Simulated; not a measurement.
Entries from a set of simulations; values are calculated unless marked as measured.

ZrGe (model cell, started as rocksalt type): the cell at rest. It takes space group Fm-3m (No. 225, cubic). The conventional cell has a = 5.478 Å, b = 5.478 Å, c = 5.478 Å, α = 90.00°, β = 90.00°, γ = 90.00°. Nearest to Zr lie 6 Ge at 2.74 Å. Nearest to Ge lie 6 Zr at 2.74 Å. Farther neighbours are not listed. The calculation used DFT PBE, scalar-relativistic, plane waves, PAW, with cutoff 420 eV, 16×16×16 k-mesh, Methfessel-Paxton occupations, smearing width 0.2 eV in one of its runs. The space group after relaxation (within 0.01 Å) is Fm-3m and the lattice constant a is 5.478 Å. The lattice constant b is 5.478 Å and the lattice constant c is 5.478 Å. The volume per atom is 20.6 Å³. It took 3 runs, 13 s in all on 4 threads of Arm Neoverse V2, shared host (the runs of this entry). The forces vanish by symmetry and the pressure is 0.000 GPa, within the tolerances set. The cell now holds 20.55 Å³/atom. The relaxation keeps the symmetry of its start, so it says nothing on stability against lower symmetry. The structure was built from a prototype and need not be the compound's stable phase. The starting cell was built on a prototype and not taken from a measurement, so the phase need not exist.

```
Zr Ge
1.0
     0.00000    2.73914    2.73914
     2.73914    0.00000    2.73914
     2.73914    2.73914    0.00000
Zr Ge
1 1
Cartesian
  0.0000 0.0000 0.0000
  2.7391 2.7391 2.7391
```

[Logs are printed without paths, hosts, clocks, repeated set-up lines and the standing remarks that a program may print on its own settings, such as how far it seeks lower states.]

[Hosts, paths, dates, database ids (printed as entryN), source tags and the programs' standing remarks are cut or masked in the printed files.]
